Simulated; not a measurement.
# What other settings do to the phonons of YSb (model cell, started as NiAs type), part 2 of 2

Aim: a phonon run on YSb (model cell, started as NiAs type) at the usual settings, then tests of other inputs against it.

DFT PBEsol, scalar-relativistic, plane waves, PAW.

So far. Step 2 (Zone-centre response): Before it was imposed, the acoustic sum rule was missed by 9.9e-5 eV/Å². Small misses are needed for a sound result but don't prove that mesh and cutoff are converged. The lowest optical mode is real, 105 cm⁻¹. Step 3 (Response at finite wavevector): Symmetry leaves 2 wavevectors to solve. The lowest mode among them, the acoustic zeros apart, lies at q = (0, -0.5, 0) and is real, 58.6 cm⁻¹.

The structure was built from a prototype and need not be the compound's stable phase.

## (5) Test: a typed displacement of 0.0005 Å

The change under test: a typed displacement of 0.0005 Å. A short step drowns in force noise and a long one picks up anharmonic terms. Against the base run the input also has finite displacements, to which this key belongs, in place of linear response, in the unit cell.

Input file input.yaml:

```yaml
crystal:
  lattice:
    - [4.2904556944, -2.8663e-06, 0.0]
    - [-2.145225365, 3.7156450583, 0.0]
    - [0.0, 0.0, 7.4083936114]
  atoms:
    - { symbol: "Y", position: [0.0, 0.0, 0.0] }
    - { symbol: "Y", position: [0.0, 0.0, 0.5] }
    - { symbol: Sb, position: [0.3333333333, 0.6666666667, 0.25] }
    - { symbol: Sb, position: [0.6666666667, 0.3333333333, 0.75] }
kpoints:
  mp_grid: { grid: [12, 12, 6] }
hamiltonian:
  xc: pbesol
scf:
  occupations: { method: methfessel_paxton, width: 0.15 }
output:
  eigenvalues: true
phonons:
  method: fd
  supercell: [1, 1, 1]
  amplitude: 0.0005
```

The run is started by

```bash
> dft run input.yaml --threads 4 --pin off --max-ram 7168MiB --backend cpu --events-out ev --progress --plain --runs-dir out
```

Numbers of over 12 decimals in the logs are rounded to 6 here.

Log:

```text
[...]
Crystal: 4 atoms, lattice volume = 118.103 Å³
Basis set: ecut = 420 eV, 2311 PW (Γ), exchange–correlation on 60×60×100 points (8 copies of the dense FFT grid, shifted against one another)
Bands: 32, of which v1, the nominal top of the filled ones, is band 26 counted from 1 (25 counted from 0)
Symmetry: 24 space group operations
k-points: 76 of 864
[...]
SCF iter   1: F=—  HF=-20410.826968 eV  |F-HF|=—  |Δ(HF+E_count)|=         —  Δρ=2.75e-3  dr2=5.19e-3  ethr=1.77e-3  ⟨swp⟩=6.0  Hψ=10404  notcnv=0
[...]
SCF iter  10: F=-20410.826186 eV  HF=-20410.826186 eV  |F-HF|=0.00e0  |Δ(HF+E_count)|=    0.00e0  S|Δr|=    0.00e0  Δρ=2.09e-8  dr2=7.93e-13  ethr=1.00e-12  ⟨swp⟩=9.8  Hψ=11069  notcnv=0
SCF 1 converged in 10 iterations: F = -20410.826186 eV  dr2 = 7.93e-13
[...]
Symmetry: 2 space group operations
k-points: 242 of 864 (time reversal used)
[...]
iter 1 solved again at ethr=4.74e-10 eV; its pass at ethr=3.10e-3 eV (dr2=2.47e-7 eV) is discarded
[...]
SCF iter   8: F=-20410.826185 eV  HF=-20410.826185 eV  |F-HF|=0.00e0  |Δ(HF+E_count)|=  3.64e-12  S|Δr|=    0.00e0  Δρ=8.54e-9  dr2=1.16e-13  ethr=1.00e-12  ⟨swp⟩=5.0  Hψ=26523  notcnv=0
SCF 2 converged in 8 iterations: F = -20410.826185 eV  dr2 = 1.16e-13
[...]
Symmetry: 6 space group operations
k-points: 100 of 864 (time reversal used)
[...]
SCF iter   8: F=-20410.826185 eV  HF=-20410.826185 eV  |F-HF|=0.00e0  |Δ(HF+E_count)|=  7.28e-12  S|Δr|=    0.00e0  Δρ=2.71e-9  dr2=1.48e-14  ethr=1.00e-12  ⟨swp⟩=4.1  Hψ=9637  notcnv=0
SCF 3 converged in 8 iterations: F = -20410.826185 eV  dr2 = 1.48e-14
k-points: 296 of 864 (time reversal used)
[...]
SCF iter   7: F=-20410.826185 eV  HF=-20410.826185 eV  |F-HF|=3.64e-12  |Δ(HF+E_count)|=    0.00e0  S|Δr|=    0.00e0  Δρ=4.98e-9  dr2=4.79e-14  ethr=1.00e-12  ⟨swp⟩=4.9  Hψ=29945  notcnv=0
SCF 4 converged in 7 iterations: F = -20410.826185 eV  dr2 = 4.79e-14
SCF converged after 10 iterations
[...]
Free energy (F): -20410.826186 eV
[...]
Internal energy: -20410.826808 eV  (E = F + TS)
E sigma→0 (E₀):  -20410.826341 eV
Entropy (-TS):   0.000622 eV (0.156 meV/atom)
Fermi energy:    9.901226 eV
[...]
--- Band table (eV; the first three rows and the last of 76) ---
  k-point 0: bands = [... 22 lower, 8.3641, 9.7486, 10.3616, 10.8371, 10.8371, 11.2382, 11.2382, 11.3517, ... 2 higher]
  k-point 1: bands = [... 22 lower, 8.4459, 9.2689, 10.2828, 10.2828, 10.5880, 11.3091, 11.3091, 11.8840, ... 2 higher]
  k-point 2: bands = [... 22 lower, 8.6892, 8.6892, 9.6271, 9.6271, 11.0511, 11.5138, 11.5138, 12.0998, ... 2 higher]
  k-point 75: bands = [... 22 lower, 7.3758, 7.3758, 8.1476, 8.1476, 11.3269, 11.3269, 12.3695, 12.3695, ... 2 higher]
--- Phonons: 3 displaced members + reference (amplitude 0.0005 Å, Σ member SCF iterations 23) ---
  symmetry images taken by strict's conditions (phonons.symmetry_images: auto; settled by no image being taken that strict refuses)
  ASR residual: 1.305e-4 → 0.000e0 eV/Å²; symmetrization residual: 1.393e-5 eV/Å²
  largest component of a force at the reference: 7.4e-17 eV/Å
  ASR residual per site (eV/Å²): 1.30e-4 1.30e-4 1.19e-4 1.19e-4
[...]
```

Run time: 30 s. Hardware: 4 threads of Intel Xeon 6975P-C (Granite Rapids), shared host; peak memory 1.2 GiB.

This step gave:

* sum-rule residual before enforcement: 1.30e-4 eV/Å²

Patterns of degenerate modes are one choice out of their space. Modes at Γ, with each element's share of the kinetic energy:

| mode | frequency (cm⁻¹) | symmetry | Y % | Sb % |
| --- | --- | --- | --- | --- |
| 1 | 0.0 | acoustic | 42 | 58 |
| 2 | 0.0 | acoustic | 42 | 58 |
| 3 | 0.0 | acoustic | 42 | 58 |
| 4 | 104.7 | E2g | 0 | 100 |
| 5 | 104.7 | E2g | 0 | 100 |
| 6 | 110.9 | E2u | 100 | 0 |
| 7 | 110.9 | E2u | 100 | 0 |
| 8 | 137.8 | B1g | 0 | 100 |
| 9 | 139.0 | E1u | 58 | 42 |
| 10 | 139.0 | E1u | 58 | 42 |
| 11 | 168.3 | A2u | 58 | 42 |
| 12 | 199.8 | B2u | 100 | 0 |

With finite displacements and a typed displacement of 0.0005 Å in place of linear response, the modes at Γ move by less than 0.1 cm⁻¹.

## (6) Test: a typed displacement of 0.01 Å

The change under test: a typed displacement of 0.01 Å. A short step drowns in force noise and a long one picks up anharmonic terms. Against the base run the input also has finite displacements, to which this key belongs, in place of linear response, in the unit cell.

input.yaml: that of step 5 with these lines changed.

```diff
@@ -21,2 +21,2 @@
   supercell: [1, 1, 1]
-  amplitude: 0.0005
+  amplitude: 0.01
```

Log:

```text
[...]
Crystal: 4 atoms, lattice volume = 118.103 Å³
Basis set: ecut = 420 eV, 2311 PW (Γ), exchange–correlation on 60×60×100 points (8 copies of the dense FFT grid, shifted against one another)
Bands: 32, of which v1, the nominal top of the filled ones, is band 26 counted from 1 (25 counted from 0)
Symmetry: 24 space group operations
k-points: 76 of 864
[...]
SCF iter   1: F=—  HF=-20410.826968 eV  |F-HF|=—  |Δ(HF+E_count)|=         —  Δρ=2.75e-3  dr2=5.19e-3  ethr=1.77e-3  ⟨swp⟩=6.0  Hψ=10404  notcnv=0
[...]
SCF iter   8: F=-20410.826186 eV  HF=-20410.826186 eV  |F-HF|=1.35e-10  |Δ(HF+E_count)|=   1.01e-9  S|Δr|=    0.00e0  Δρ=4.33e-7  dr2=3.70e-10  ethr=1.92e-12  ⟨swp⟩=8.9  Hψ=9553  notcnv=0
SCF 1 converged in 8 iterations: F = -20410.826186 eV  dr2 = 3.70e-10
[...]
Symmetry: 2 space group operations
k-points: 242 of 864 (time reversal used)
[...]
SCF iter   8: F=-20410.825904 eV  HF=-20410.825904 eV  |F-HF|=2.18e-11  |Δ(HF+E_count)|=  5.82e-11  S|Δr|=    0.00e0  Δρ=1.78e-7  dr2=4.97e-11  ethr=1.00e-12  ⟨swp⟩=5.0  Hψ=26508  notcnv=0
SCF 2 converged in 8 iterations: F = -20410.825904 eV  dr2 = 4.97e-11
[...]
Symmetry: 6 space group operations
k-points: 100 of 864 (time reversal used)
[...]
SCF iter   7: F=-20410.825839 eV  HF=-20410.825839 eV  |F-HF|=4.37e-11  |Δ(HF+E_count)|=  7.28e-12  S|Δr|=    0.00e0  Δρ=1.88e-7  dr2=9.65e-11  ethr=1.00e-12  ⟨swp⟩=3.6  Hψ=10991  notcnv=0
SCF 3 converged in 7 iterations: F = -20410.825839 eV  dr2 = 9.65e-11
k-points: 296 of 864 (time reversal used)
[...]
SCF iter   7: F=-20410.825972 eV  HF=-20410.825972 eV  |F-HF|=1.09e-11  |Δ(HF+E_count)|=  1.82e-11  S|Δr|=    0.00e0  Δρ=1.17e-7  dr2=2.37e-11  ethr=1.00e-12  ⟨swp⟩=5.0  Hψ=31126  notcnv=0
SCF 4 converged in 7 iterations: F = -20410.825972 eV  dr2 = 2.37e-11
SCF converged after 8 iterations
[...]
Free energy (F): -20410.826186 eV
[...]
Internal energy: -20410.826808 eV  (E = F + TS)
E sigma→0 (E₀):  -20410.826341 eV
Entropy (-TS):   0.000622 eV (0.156 meV/atom)
Fermi energy:    9.901227 eV
[...]
--- Band table (eV; the first three rows and the last of 76) ---
  k-point 0: bands = [... 22 lower, 8.3641, 9.7486, 10.3616, 10.8371, 10.8371, 11.2382, 11.2382, 11.3517, ... 2 higher]
  k-point 1: bands = [... 22 lower, 8.4459, 9.2689, 10.2828, 10.2828, 10.5880, 11.3091, 11.3091, 11.8840, ... 2 higher]
  k-point 2: bands = [... 22 lower, 8.6892, 8.6892, 9.6271, 9.6271, 11.0511, 11.5138, 11.5138, 12.0998, ... 2 higher]
  k-point 75: bands = [... 22 lower, 7.3758, 7.3758, 8.1476, 8.1476, 11.3269, 11.3269, 12.3695, 12.3695, ... 2 higher]
[...]
ASR residual: 2.986e-4 → 0.000e0 eV/Å²; symmetrization residual: 1.724e-4 eV/Å²
  largest component of a force at the reference: 7.9e-17 eV/Å
  ASR residual per site (eV/Å²): 2.18e-4 2.18e-4 2.99e-4 2.99e-4
[...]
```

The job ended after 33 s (4 threads; peak memory 1.1 GiB).

Numbers from this step:

- sum-rule residual before enforcement: 2.99e-4 eV/Å²

Patterns of degenerate modes are one choice out of their space. The modes at Γ (shares of kinetic energy by element, %):

| mode | frequency (cm⁻¹) | symmetry | Y % | Sb % |
| --- | --- | --- | --- | --- |
| 1 | 0.0 | acoustic | 42 | 58 |
| 2 | 0.0 | acoustic | 42 | 58 |
| 3 | 0.0 | acoustic | 42 | 58 |
| 4 | 104.7 | E2g | 0 | 100 |
| 5 | 104.7 | E2g | 0 | 100 |
| 6 | 110.9 | E2u | 100 | 0 |
| 7 | 110.9 | E2u | 100 | 0 |
| 8 | 137.8 | B1g | 0 | 100 |
| 9 | 139.0 | E1u | 58 | 42 |
| 10 | 139.0 | E1u | 58 | 42 |
| 11 | 168.3 | A2u | 58 | 42 |
| 12 | 199.8 | B2u | 100 | 0 |

With finite displacements and a typed displacement of 0.01 Å in place of linear response, the modes at Γ move by less than 0.1 cm⁻¹.

## (7) Summary of results

* highest optical mode at the zone centre (no LO-TO term), base: 200 cm⁻¹
* lowest optical zone-centre mode, base: 105 cm⁻¹
* highest optical mode at the zone centre (no LO-TO term), a typed displacement of 0.0005 Å: 200 cm⁻¹
* lowest optical zone-centre mode, a typed displacement of 0.0005 Å: 105 cm⁻¹
* highest optical mode at the zone centre (no LO-TO term), a typed displacement of 0.01 Å: 200 cm⁻¹
* lowest optical zone-centre mode, a typed displacement of 0.01 Å: 105 cm⁻¹

**Reading.** With one atom moved the run was stopped at its time limit after 115 s, which says nothing on the setting. With finite displacements and a typed displacement of 0.0005 Å in place of linear response, the modes at Γ move by less than 0.1 cm⁻¹. With finite displacements and a typed displacement of 0.01 Å in place of linear response, the modes at Γ move by less than 0.1 cm⁻¹. The q mesh is too sparse to interpolate, so only the solved wavevectors are given. With no gap, or one that is small against the smearing, the frequencies hang on the k mesh and the smearing, most of all near Kohn anomalies. Spin-orbit coupling is left out, which can matter for the heavy elements here. The starting cell was built on a prototype and not taken from a measurement, so the phase need not exist. These are harmonic frequencies at zero temperature: anharmonic shifts, linewidths and thermal expansion are left out.

[Logs are printed without paths, hosts, clocks, repeated set-up lines and the standing remarks that a program may print on its own settings, such as how far it seeks lower states.]

[Hosts, paths, dates, database ids (printed as entryN), source tags and the programs' standing remarks are cut or masked in the printed files.]
